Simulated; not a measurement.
# O on Ta(110): change of the work function, part 3 of 5

Wanted: Δφ(θ) for O/Ta(110), starting from the top site.

Plane-wave DFT, RPBE, built-in PAW (the session's first sound run).

So far, work function, upper face (eV): step 2 (the clean slab) 4.66; step 3 (37 atoms, coverage 0.111 ML, cell 3x3) 5.09.

## Step 4: Adsorbate added, k-mesh 6×6×1, coverage 0.25 ML

System of this step: Ta16O (O/Ta(110)). The cell holds 17 atoms: 16 Ta and 1 O. Its edges and angles: a = 5.733 Å, b = 5.733 Å, c = 27.351 Å, α = 90.0°, β = 90.0°, γ = 70.5°. Vacuum lies along c.

Another coverage, to see how the dipoles act on each other as their distance changes.

Contents of input.yaml:

```yaml
crystal:
  lattice:
    - [4.6810468914, -3.31, 0.0]
    - [4.6810468914, 3.31, 0.0]
    - [0.0, 0.0, 27.35091045]
  atoms:
    - { symbol: Ta, position: [0.0, 0.0, 0.3290566878] }
    - { symbol: Ta, position: [0.25, 0.25, 0.4146305648] }
    - { symbol: Ta, position: [0.0, 0.0, 0.5012587278] }
    - { symbol: Ta, position: [0.25, 0.25, 0.5846573363] }
    - { symbol: Ta, position: [0.0, 0.5, 0.3290566878] }
    - { symbol: Ta, position: [0.25, 0.75, 0.4146305648] }
    - { symbol: Ta, position: [0.0, 0.5, 0.5012587278] }
    - { symbol: Ta, position: [0.25, 0.75, 0.5846573363] }
    - { symbol: Ta, position: [0.5, 0.0, 0.3290566878] }
    - { symbol: Ta, position: [0.75, 0.25, 0.4146305648] }
    - { symbol: Ta, position: [0.5, 0.0, 0.5012587278] }
    - { symbol: Ta, position: [0.75, 0.25, 0.5846573363] }
    - { symbol: Ta, position: [0.5, 0.5, 0.3290566878] }
    - { symbol: Ta, position: [0.75, 0.75, 0.4146305648] }
    - { symbol: Ta, position: [0.5, 0.5, 0.5012587278] }
    - { symbol: Ta, position: [0.75, 0.75, 0.5846573363] }
    - { symbol: O, position: [0.25, 0.25, 0.6709433122] }
kpoints:
  mp_grid: { grid: [6, 6, 1] }
hamiltonian:
  xc: rpbe
scf:
  occupations: { method: fermi_dirac, width: 0.1 }
  convergence: { dr2_threshold: 1.0e-08 }
efield:
  axis: 3
  dipole_correction: true
  ramp_position: 0.97
  ramp_width: 0.06
relax:
  f_tol: 0.02
  max_steps: 60
  constraints: [{ sites: [0, 1, 4, 5, 8, 9, 12, 13] }]
output:
  bader: true
  dos: { projected: true, e_range: [-8, 4] }
  write_potential: true
  write_density: true
  volumetric_format: npy
  elf: true
```

Run with:

```bash
$ dft run input.yaml --threads 4 --pin off --max-ram 12288MiB --backend cpu --events-out ev --progress --plain --runs-dir out
```

Numbers of over 12 decimals in the logs are rounded to 6 here.

What it wrote:

```text
[...]
Crystal: 17 atoms, lattice volume = 847.565 Å³
Basis set: ecut = 420 eV, 16623 PW (Γ), exchange–correlation on 80×80×384 points (8 copies of the dense FFT grid, shifted against one another)
Bands: 129, of which v1, the nominal top of the filled ones, is band 107 counted from 1 (106 counted from 0)
Symmetry: 4 space group operations
[...]
k-points: 13 of 36
[...]
SCF iter   1: F=—  HF=-159676.362939 eV  |F-HF|=—  |Δ(HF+E_count)|=         —  Δρ=1.20e-2  dr2=2.47e1  ethr=1.77e-3  p=-0.380 e·Å  D=-8.12e-2 V/Å  ΔV_dip=2.22 eV  dr2_dipole=5.16e0  V_vac-E_F(+/−)=7.04/4.82 eV  ⟨swp⟩=10.5  Hψ=8688  notcnv=0
[...]
SCF iter  10: F=-159675.746049 eV  HF=-159675.746049 eV  |F-HF|=1.98e-8  |Δ(HF+E_count)|=   4.02e-8  Δρ=4.94e-7  dr2=3.16e-9  ethr=4.67e-12  p=-0.317 e·Å  D=-6.78e-2 V/Å  ΔV_dip=1.85 eV  dr2_dipole=3.00e-10  V_vac-E_F(+/−)=6.51/4.66 eV  ⟨swp⟩=13.9  Hψ=13213  notcnv=0
SCF 1 converged in 10 iterations: F = -159675.746049 eV  dr2 = 3.16e-9
[...]
relax step   1: F+E_penalty+E_count = -159675.74604855 eV  Δ(F+E_penalty+E_count) = +0.000e0 eV  max|allowed force component| = 5.143e0 eV/Å  Δτ_max = 0.0000 Å  (10 SCF iters, accepted)
[...]
SCF iter   1: F=—  HF=-159677.814574 eV  |F-HF|=—  |Δ(HF+E_count)|=         —  Δρ=9.11e-3  dr2=1.59e0  ethr=6.86e-4  p=-0.317 e·Å  D=-6.78e-2 V/Å  ΔV_dip=1.85 eV  dr2_dipole=1.40e-1  V_vac-E_F(+/−)=6.51/4.66 eV  ⟨swp⟩=1.8  Hψ=5734  notcnv=0  defer=8
[...]
eigensolver tolerance schedule calibrated: the retry pair's looser diagonalisation under-reported the residual by θ = 0.08 (0.12/decade); ethr = c·dr2/N_el runs at the constant in force after the calibration composes with the one it found (an armed cap, an earlier calibration), c = 7.5e-2
[...]
SCF iter   2: F=—  HF=-159677.672667 eV  |F-HF|=—  |Δ(HF+E_count)|=   1.42e-1  Δρ=3.69e-3  dr2=1.75e-1  ethr=5.55e-4  p=-0.215 e·Å  D=-4.60e-2 V/Å  ΔV_dip=1.26 eV  dr2_dipole=4.03e-3  V_vac-E_F(+/−)=5.92/4.67 eV  ⟨swp⟩=3.2  Hψ=3271  notcnv=0  defer=8
[...]
SCF iter  10: F=-159677.655070 eV  HF=-159677.655070 eV  |F-HF|=8.76e-9  |Δ(HF+E_count)|=   4.16e-8  Δρ=3.51e-7  dr2=2.72e-9  ethr=3.49e-12  p=-0.232 e·Å  D=-4.96e-2 V/Å  ΔV_dip=1.36 eV  dr2_dipole=3.22e-11  V_vac-E_F(+/−)=6.02/4.66 eV  ⟨swp⟩=14.4  Hψ=12931  notcnv=0
SCF 2 converged in 10 iterations: F = -159677.655070 eV  dr2 = 2.72e-9
[...]
relax step   2: F+E_penalty+E_count = -159677.65507036 eV  Δ(F+E_penalty+E_count) = -1.909e0 eV  max|allowed force component| = 4.084e0 eV/Å  Δτ_max = 0.1949 Å  (10 SCF iters, accepted)
[...]
SCF iter  10: F=-159677.152823 eV  HF=-159677.152823 eV  |F-HF|=1.50e-8  |Δ(HF+E_count)|=   4.17e-8  Δρ=5.08e-7  dr2=5.16e-9  ethr=4.67e-12  p=-0.086 e·Å  D=-1.84e-2 V/Å  ΔV_dip=0.50 eV  dr2_dipole=9.73e-11  V_vac-E_F(+/−)=5.17/4.67 eV  ⟨swp⟩=14.1  Hψ=13211  notcnv=0
SCF 3 converged in 10 iterations: F = -159677.152823 eV  dr2 = 5.16e-9
relax step   3: F+E_penalty+E_count = -159677.15282307 eV  Δ(F+E_penalty+E_count) = +5.022e-1 eV  max|allowed force component| = 1.190e1 eV/Å  Δτ_max = 0.1949 Å  (10 SCF iters, rejected (line search))
[...]
relax step   4: F+E_penalty+E_count = -159678.11132945 eV  Δ(F+E_penalty+E_count) = -4.563e-1 eV  max|allowed force component| = 7.366e-1 eV/Å  Δτ_max = 0.0948 Å  (10 SCF iters, accepted)
[...]
relax step   5: F+E_penalty+E_count = -159678.11693002 eV  Δ(F+E_penalty+E_count) = -5.601e-3 eV  max|allowed force component| = 2.390e-1 eV/Å  Δτ_max = 0.0967 Å  (10 SCF iters, accepted)
[...]
relax step   6: F+E_penalty+E_count = -159678.11732128 eV  Δ(F+E_penalty+E_count) = -3.913e-4 eV  max|allowed force component| = 2.720e-1 eV/Å  Δτ_max = 0.0964 Å  (9 SCF iters, accepted)
[...]
relax step   7: F+E_penalty+E_count = -159678.12632615 eV  Δ(F+E_penalty+E_count) = -9.005e-3 eV  max|allowed force component| = 4.400e-2 eV/Å  Δτ_max = 0.0552 Å  (9 SCF iters, accepted)
SCF iter   1: F=—  HF=-159678.127484 eV  |F-HF|=—  |Δ(HF+E_count)|=         —  Δρ=4.51e-4  dr2=3.80e-3  ethr=1.23e-5  p=-0.196 e·Å  D=-4.18e-2 V/Å  ΔV_dip=1.14 eV  dr2_dipole=1.70e-4  V_vac-E_F(+/−)=5.81/4.67 eV  ⟨swp⟩=2.0  Hψ=2647  notcnv=0
[...]
SCF iter   7: F=-159678.126970 eV  HF=-159678.126970 eV  |F-HF|=1.00e-8  |Δ(HF+E_count)|=   5.70e-8  Δρ=3.82e-7  dr2=3.20e-9  ethr=4.67e-12  p=-0.198 e·Å  D=-4.24e-2 V/Å  ΔV_dip=1.16 eV  dr2_dipole=2.98e-10  V_vac-E_F(+/−)=5.83/4.67 eV  ⟨swp⟩=12.5  Hψ=12782  notcnv=0
SCF 8 converged in 7 iterations: F = -159678.126970 eV  dr2 = 3.20e-9
relax step   8: F+E_penalty+E_count = -159678.12697029 eV  Δ(F+E_penalty+E_count) = -6.441e-4 eV  max|allowed force component| = 3.270e-3 eV/Å  Δτ_max = 0.0079 Å  (7 SCF iters, accepted)
[...]
SCF converged after 7 iterations
Free energy (F): -159678.126970 eV
[...]
Internal energy: -159677.369927 eV  (E = F + TS)
E sigma→0 (E₀):  -159677.748449 eV
Entropy (-TS):   -0.757043 eV (-44.532 meV/atom)
Fermi energy:    3.186326 eV
Dipole field:    D = -0.042349 V/Å  (p = -0.198361 e·Å, saw-weighted, corrected)
Work function:   Φ+ = 5.8271 eV   Φ− = 4.6689 eV
[...]
--- Forces (eV/Å), atoms counted from 1 ---
  atom   1  Ta     0.02514388     0.00000000     0.26417811
  atom   2  Ta     0.00000000     0.00000000    -0.06245618
  atom   3  Ta     0.00022389     0.00000000    -0.00327035
  atom   4  Ta     0.00000000     0.00000000     0.00180138
  atom   5  Ta     0.00000000     0.02445948     0.25039959
  atom   6  Ta     0.00000000     0.00000000    -0.27301446
  atom   7  Ta     0.00000000     0.00130732     0.00096830
  atom   8  Ta     0.00000000     0.00000000     0.00282999
  atom   9  Ta     0.00000000    -0.02445948     0.25039959
  atom  10  Ta     0.00000000     0.00000000    -0.27301446
  atom  11  Ta     0.00000000    -0.00130732     0.00096830
  atom  12  Ta     0.00000000    -0.00000000     0.00282999
  atom  13  Ta    -0.02514388     0.00000000     0.26417811
  atom  14  Ta     0.00000000     0.00000000    -0.42368623
  atom  15  Ta    -0.00022389     0.00000000    -0.00327035
  atom  16  Ta     0.00000000     0.00000000     0.00006911
  atom  17  O      0.00000000     0.00000000     0.00004167
  max |Σ_I F_I| component: 4.79e-5 eV/Å
--- Band table (eV; the first three rows and the last of 13) ---
  k-point 0: bands = [... 103 lower, 3.2861, 3.4945, 3.5217, 3.5460, 3.5554, 4.0070, 4.1847, 4.3101, ... 18 higher]
  k-point 1: bands = [... 103 lower, 3.1353, 3.2321, 3.3541, 3.4149, 3.5761, 3.8183, 3.8846, 3.9621, ... 18 higher]
  k-point 2: bands = [... 103 lower, 2.8445, 2.9310, 2.9951, 3.0803, 3.0934, 3.1671, 3.2194, 3.3176, ... 18 higher]
  k-point 12: bands = [... 103 lower, 3.0403, 3.2299, 3.3272, 3.3329, 3.3925, 3.4140, 3.5218, 3.5281, ... 18 higher]
--- Relaxed structure (8 steps of the walk, 7 accepted, 0 SCFs on fresh bases) ---
  F+E_penalty+E_count = -159678.12697029 eV   max|allowed force component| = 3.270e-3 eV/Å
  atoms:
    - { symbol: Ta, position: [0.0, 0.0, 0.3290566878] }
    - { symbol: Ta, position: [0.25, 0.25, 0.4146305648] }
    - { symbol: Ta, position: [-0.000149056, -0.000149056, 0.501074] }
    - { symbol: Ta, position: [0.25, 0.25, 0.597010] }
    - { symbol: Ta, position: [0.0, 0.5, 0.3290566878] }
    - { symbol: Ta, position: [0.250000, 0.75, 0.4146305648] }
    - { symbol: Ta, position: [-0.00306616, 0.503066, 0.501910] }
    - { symbol: Ta, position: [0.250000, 0.75, 0.582933] }
    - { symbol: Ta, position: [0.5, 0.0, 0.3290566878] }
    - { symbol: Ta, position: [0.75, 0.250000, 0.4146305648] }
    - { symbol: Ta, position: [0.503066, -0.00306616, 0.501910] }
    - { symbol: Ta, position: [0.75, 0.250000, 0.582933] }
    - { symbol: Ta, position: [0.5, 0.5, 0.3290566878] }
    - { symbol: Ta, position: [0.75, 0.75, 0.4146305648] }
    - { symbol: Ta, position: [0.500149, 0.500149, 0.501074] }
    - { symbol: Ta, position: [0.75, 0.75, 0.584080] }
    - { symbol: O, position: [0.25, 0.25, 0.662241] }
--- Bader charges: 17 sites ---
  site symbol  charge [e]  shift [e]
     0     Ta     -0.1051     0.0000
     1     Ta      0.1327     0.0000
     2     Ta      0.0540     0.0000
     3     Ta      0.7403     0.0036
     4     Ta     -0.1137     0.0000
     5     Ta      0.1033     0.0000
     6     Ta      0.1258     0.0000
     7     Ta     -0.0540     0.0000
     8     Ta     -0.1138     0.0000
     9     Ta      0.1033     0.0000
    10     Ta      0.1258     0.0000
    11     Ta     -0.0541     0.0000
    12     Ta     -0.1050     0.0000
    13     Ta      0.0943     0.0000
    14     Ta      0.0540     0.0000
    15     Ta     -0.0455     0.0000
    16      O     -0.9425     0.0036
  estimated error of the sums over rays = 9.6e-4 e
```

Elapsed: 6.6 min, on 4 threads of Arm Neoverse V2, shared host; peak memory 3 GiB; 26 min of CPU time.

The steps of the relaxation:

```csv
step,energy less that of the first step (eV),largest force component (eV/Å)
1,0.0000,5.1427
2,-1.9090,4.0839
3,-1.4068,11.9005
4,-2.3653,0.7366
5,-2.3709,0.2390
6,-2.3713,0.2720
7,-2.3803,0.0440
8,-2.3809,0.0033
```

Relaxation step 3 was tried and not accepted.

The run keeps the 4 symmetry operations that it works with, so distortions that break them were not tested.

The atoms that moved most (Å):

```csv
atom,dx,dy,dz,length
Ta4,0.000,0.000,0.338,0.338
O17,0.000,0.000,-0.238,0.238
Ta12,0.000,0.000,-0.047,0.047
Ta8,0.000,0.000,-0.047,0.047
Ta11,0.000,-0.020,0.018,0.027
Ta7,0.000,0.020,0.018,0.027
Ta16,0.000,0.000,-0.016,0.016
Ta15,0.001,0.000,-0.005,0.005
```

The relaxed structure:

```xyz
17
Lattice="4.6810 -3.3100 0.0000 4.6810 3.3100 0.0000 0.0000 0.0000 27.3509" Properties=species:S:1:pos:R:3
Ta    0.0000    0.0000    9.0000
Ta    2.3405    0.0000   11.3405
Ta   -0.0014    0.0000   13.7048
Ta    2.3405    0.0000   16.3288
Ta    2.3405    1.6550    9.0000
Ta    4.6810    1.6550   11.3405
Ta    2.3405    1.6753   13.7277
Ta    4.6810    1.6550   15.9438
Ta    2.3405   -1.6550    9.0000
Ta    4.6810   -1.6550   11.3405
Ta    2.3405   -1.6753   13.7277
Ta    4.6810   -1.6550   15.9438
Ta    4.6810    0.0000    9.0000
Ta    7.0216    0.0000   11.3405
Ta    4.6824    0.0000   13.7048
Ta    7.0216    0.0000   15.9751
O     2.3405    0.0000   18.1129
```

Numbers from this step:

* energy at zero smearing: -159677.7484 eV
* work function, upper face: 5.827 eV
* work function, lower face: 4.669 eV
* dipole along the normal: -0.1984 e·Å
* step between the vacuum levels: 1.158 eV

The density of states has structure finer than the step of the table below, so its rows give means over 0.25 eV, whole bins alone (the curve runs from -8 to 1.98 eV). Peaks (eV: height): -1.500: 34.9, -1.410: 37.5, -1.320: 43.8, -1.230: 32.3, -1.050: 35.3, -0.960: 32.4, -0.840: 31.2.

Table of density of states by energy, zero at the Fermi level; means over each step:

energy (eV), density of states (states/eV a cell) and a bar:
```
    -7.75        0.0 
    -7.50        0.1 
    -7.25        0.9 #
    -7.00        0.9 #
    -6.75        1.0 #
    -6.50        0.9 #
    -6.25        1.5 ##
    -6.00        2.3 ##
    -5.75        2.3 ##
    -5.50        2.6 ###
    -5.25        1.5 ##
    -5.00        2.8 ###
    -4.75        4.8 #####
    -4.50        4.7 #####
    -4.25        6.8 #######
    -4.00        9.9 ##########
    -3.75       12.0 ############
    -3.50       13.9 ##############
    -3.25       21.0 ######################
    -3.00       21.4 ######################
    -2.75       19.2 ####################
    -2.50       11.6 ############
    -2.25       10.5 ###########
    -2.00        8.6 #########
    -1.75        5.7 ######
    -1.50       25.3 ##########################
    -1.25       29.1 ##############################
    -1.00       26.4 ###########################
    -0.75       24.5 #########################
    -0.50       25.5 ##########################
    -0.25       25.8 ###########################
     0.00       23.1 ########################
     0.25       19.3 ####################
     0.50       10.5 ###########
     0.75       12.7 #############
     1.00       10.7 ###########
     1.25       11.4 ############
     1.50        8.8 #########
     1.75       12.2 #############
```

Projected DOS per atom over height of the atomic layer and energy from the Fermi level. Layers: Ta4 Ta4 Ta4 Ta4 O from below.

Ten even steps from '0' (0.00 states/eV) to '9' (5.27 states/eV), each cell a mean:
```
10010
10010
10010
11110
32230
32220
32220
33320
00000
11111
12213
11129
01111
01100
00000
00000
00000
00000
00000
00000
00000
00000
```
Columns: height of the atomic layer (Å) from 9 to 18.1 (not evenly spaced); rows upwards: energy from the Fermi level (eV) from -7.96 to 1.95.

Valence density in the ca plane at fractional y = 0.250, with atoms of Ta and O within 0.2 Å of it. It is the smooth field of the valence electrons, not physical close to the nuclei.

Values in e/Å³, 8 rows by 16 columns, each cell a mean:
```
0.3 0.4 0.9 0.3 0.3 0.3 0.8 0.5 0.1 0.0 0.0 0.0 0.0 0.0 0.0 0.0
0.2 1.9 3.6 0.4 0.2 0.4 3.2 2.4 0.1 0.0 0.0 0.0 0.0 0.0 0.0 0.0
0.2 1.5 3.1 0.4 0.2 0.3 2.7 1.9 0.1 0.0 0.0 0.0 0.0 0.0 0.0 0.0
0.3 0.3 0.5 0.2 0.3 0.3 0.4 0.3 0.1 0.0 0.0 0.0 0.0 0.0 0.0 0.0
0.3 0.4 0.9 0.3 0.3 0.2 0.4 0.9 0.3 0.3 0.0 0.0 0.0 0.0 0.0 0.0
0.2 1.9 3.6 0.4 0.2 0.2 1.9 3.6 2.7 2.7 0.1 0.0 0.0 0.0 0.0 0.0
0.2 1.5 3.1 0.4 0.2 0.2 1.5 3.1 1.8 1.8 0.0 0.0 0.0 0.0 0.0 0.0
0.3 0.3 0.5 0.2 0.3 0.2 0.3 0.4 0.2 0.1 0.0 0.0 0.0 0.0 0.0 0.0
```
Columns run along c (16.0 Å, from fractional 0.34 to 0.92 of the cell), rows up along a (5.7 Å). Atoms in or near the plane, at fractional coordinates: Ta at (0.41, 0.25), Ta at (0.60, 0.25), Ta at (0.41, 0.75), Ta at (0.58, 0.75), O at (0.66, 0.25).

ELF in the ca plane at fractional y = 0.250, with atoms of Ta and O within 0.2 Å of it. It is the smooth field of the valence electrons, not physical close to the nuclei.

Values, 8 rows by 16 columns, each cell a mean:
```
0.40 0.31 0.36 0.41 0.33 0.44 0.35 0.30 0.11 0.03 0.01 0.00 0.00 0.00 0.00 0.00
0.44 0.46 0.51 0.35 0.41 0.41 0.50 0.52 0.05 0.01 0.00 0.00 0.00 0.00 0.00 0.00
0.42 0.42 0.57 0.34 0.38 0.42 0.53 0.49 0.05 0.01 0.00 0.00 0.00 0.00 0.00 0.00
0.41 0.34 0.30 0.46 0.33 0.45 0.32 0.29 0.15 0.08 0.02 0.00 0.00 0.00 0.00 0.00
0.40 0.32 0.36 0.41 0.34 0.41 0.31 0.38 0.40 0.54 0.17 0.01 0.00 0.00 0.00 0.00
0.44 0.46 0.51 0.35 0.43 0.33 0.48 0.49 0.58 0.78 0.38 0.03 0.00 0.00 0.00 0.00
0.42 0.41 0.56 0.34 0.41 0.34 0.42 0.55 0.57 0.78 0.34 0.02 0.00 0.00 0.00 0.00
0.41 0.34 0.31 0.46 0.33 0.43 0.34 0.32 0.32 0.38 0.11 0.01 0.00 0.00 0.00 0.00
```
Columns run along c (16.0 Å, from fractional 0.34 to 0.92 of the cell), rows up along a (5.7 Å). Atoms in or near the plane, at fractional coordinates: Ta at (0.41, 0.25), Ta at (0.60, 0.25), Ta at (0.41, 0.75), Ta at (0.58, 0.75), O at (0.66, 0.25).

Electrostatic potential energy in the ca plane at fractional y = 0.250, with atoms of Ta and O within 0.2 Å of it. With pseudopotentials it is smooth inside the atoms' cores, unlike the true potential.

Values in eV, 8 rows by 16 columns, each cell a mean:
```
  3  -3 -12   3   1   3 -10  -7   5   8   9   9   9   9   9   9
  4 -25 -49  -3   4   0 -45 -34   3   8   8   9   9   9   9   9
  4 -20 -41  -2   3   1 -37 -27   3   8   9   9   9   9   9   9
  3   1  -4   4   1   3  -3  -2   6   9   9   9   9   9   9   9
  3  -3 -12   3   2   4  -4 -12   3   7   9   9   9   9   9   9
  4 -25 -49  -3   4   4 -26 -49 -23 -18   9   9   9   9   9   9
  4 -20 -41  -2   4   4 -20 -41 -15 -10   9   9   9   9   9   9
  3   1  -5   4   1   4   0  -5   5   9   9   9   9   9   9   9
```
Columns run along c (16.0 Å, from fractional 0.34 to 0.92 of the cell; values clipped at the 3rd and 97th percentile), rows up along a (5.7 Å). Atoms in or near the plane, at fractional coordinates: Ta at (0.41, 0.25), Ta at (0.60, 0.25), Ta at (0.41, 0.75), Ta at (0.58, 0.75), O at (0.66, 0.25).

The relaxation took 8 steps and lowered the energy by 2.4 eV; the largest force on the free atoms ends at 0.0033 eV/Å.

By hand: a sheet of dipoles makes a step −p/(ε₀A) in the electron's potential. With e/ε₀ = 180.95 V·Å, p = -0.1984 e·Å and A = 30.99 Å², that is −180.95 × (-0.1984) / 30.99 = +1.158 eV, and the two vacuum levels of the run differ by +1.158 eV.

The covered face has 5.83 eV, +1.16 eV against the clean one; the bare back face has moved by -0.03 eV, a measure of how thin the slab is.

(Part 3 of 5 ends here.)

[Logs are printed without paths, hosts, clocks, repeated set-up lines and the standing remarks that a program may print on its own settings, such as how far it seeks lower states.]

[Hosts, paths, dates, database ids (printed as entryN), source tags and the programs' standing remarks are cut or masked in the printed files.]

[Maps of the electrostatic potential energy from the program leave out the sawtooth potential of an applied field or a dipole correction, so their vacuum need not be flat; planar profiles and work functions include it.]

[The density of states shown here was stored with 400 of the rows of the run's finer table, so its peaks can read low, often by over a quarter, or be missed, and its means over a window can be off by a tenth or more.]
